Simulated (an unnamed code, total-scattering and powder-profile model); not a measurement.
## Local structure from G(r)

The sample is crystalline AlSn3B4. G(r) = 4πr[ρ(r) − ρ₀] is calculated in real space: each pair gives a Gaussian of variance (Ui + Uj)(1 − δ₂/r² + Qbroad²r²) and weight bi bj/⟨b⟩², damped by exp(−(Qdamp r)²/2) and cut at Qmax. Settings: neutron weights (absorption by B left out), Uiso Sn 0.0107, Al 0.0152, B 0.0167 Å², Qmax 30 Å⁻¹, Qdamp 0.01 Å⁻¹, Qbroad 0 Å⁻¹, δ₂ 0 Å², r up to 15.0 Å.

| r (Å) | G (Å⁻²) |
| --- | --- |
| 0.90 | -0.66 |
| 1.10 | -0.80 |
| 1.20 | -0.87 |
| 1.40 | -1.02 |
| 1.50 | -1.09 |
| 1.70 | -1.21 |
| 1.80 | -1.20 |
| 2.00 | -0.42 |
| 2.20 | 1.82 |
| 2.30 | 2.25 |
| 2.50 | 0.14 |
| 2.60 | -1.04 |
| 2.80 | -1.92 |
| 3.00 | -1.75 |
| 3.10 | -1.34 |
| 3.30 | 0.01 |
| 3.40 | 0.37 |
| 3.60 | 1.10 |
| 3.70 | 2.34 |
| 3.90 | 3.63 |
| 4.10 | 1.18 |
| 4.20 | 0.41 |
| 4.40 | -0.13 |
| 4.50 | -0.85 |
| 4.70 | -2.18 |
| 4.80 | -2.36 |
| 5.00 | -2.38 |
| 5.20 | -0.93 |
| 5.30 | 0.19 |
| 5.50 | 1.19 |
| 5.60 | 0.98 |
| 5.80 | 0.39 |
| 6.00 | 0.52 |
| 6.10 | 0.66 |
| 6.30 | -0.06 |
| 6.40 | -0.11 |
| 6.60 | 1.04 |
| 6.70 | 0.84 |
| 6.90 | -1.00 |
| 7.10 | -1.33 |
| 7.20 | -0.76 |
| 7.40 | 1.75 |
| 7.50 | 2.38 |
| 7.70 | 0.84 |
| 7.90 | -0.54 |
| 8.00 | -1.08 |
| 8.20 | -2.13 |
| 8.30 | -1.92 |
| 8.50 | -0.28 |
| 8.60 | 0.18 |
| 8.80 | -0.42 |
| 9.00 | 0.19 |
| 9.10 | 0.99 |
| 9.30 | 1.96 |
| 9.40 | 2.08 |
| 9.60 | 0.34 |
| 9.70 | -0.57 |
| 9.90 | 0.01 |
| 10.10 | 0.41 |
| 10.20 | -0.56 |
| 10.40 | -2.06 |
| 10.50 | -2.05 |
| 10.70 | -0.52 |
| 10.90 | 0.62 |
| 11.00 | 0.78 |
| 11.20 | 1.10 |
| 11.30 | 1.12 |
| 11.50 | 0.07 |
| 11.60 | -0.80 |
| 11.80 | 0.21 |

Q: Which pairs make the first peaks, at what distances and how many?

| maximum (Å) | G (Å⁻²) | heaviest pairs near it |
| --- | --- | --- |
| 2.29 | 2.3 | Sn–B 2.243 to 2.399 Å, 4 per Sn on average; Al–B 2.223 Å, 2 per Al on average |
| 3.86 | 3.8 | B–B 3.757 to 3.976 Å, 7 per B on average; Sn–B 3.923 to 3.942 Å, 2 per Sn on average; Sn–Sn 3.755 to 3.899 Å, 6 per Sn on average |

Weights bi bj/⟨b⟩² an atom pair: Sn–Sn 1.32, Sn–Al 0.73, Sn–B 1.12, Al–Al 0.41, Al–B 0.62, B–B 0.96.

Further pairs under 3.3 Å, not among the heaviest above: Al–B 2.114 Å, 1 per Al; Al–B 2.235 Å, 1 per Al; B–B 3.149 Å, 1 per B.

Some elements scatter nearly alike (Sn and B), so their split among the neighbours comes from the model, not from G(r).

Below the shortest distance G follows −4πρ₀r with ρ₀ = 0.0579 Å⁻³, a slope of -0.727 Å⁻³. The cut at Qmax adds ripples of period 2π/Qmax = 0.21 Å.

The structure:

Space group Pm (no. 6), a = 5.5954 Å, b = 3.7552 Å, c = 6.5770 Å, β = 90.27°.

| site | atom | x | y | z |
| --- | --- | --- | --- | --- |
| 1a | Sn | 0.1792 | 0 | 0.9814 |
| 1a | Sn | 0.8123 | 0 | 0.4759 |
| 1b | Sn | 0.3238 | 1/2 | 0.4795 |
| 1b | Al | 0.6879 | 1/2 | 0.9755 |
| 1b | B | 0.6927 | 1/2 | 0.6541 |
| 1a | B | 0.1829 | 0 | 0.6399 |
| 1a | B | 0.7906 | 0 | 0.1342 |
| 1b | B | 0.3389 | 1/2 | 0.1392 |

A made-up structure: cell and coordinates come from a r2SCAN relaxation of a made-up starting structure.

Run time: 3.9 min on 4 threads of Arm Neoverse V2, shared host (unnamed code, cell relaxation, r2SCAN, AlSn3B4, 8 atoms, k-mesh 5×8×5, cutoff 500 eV).

[A formula made up here can match a known compound.]
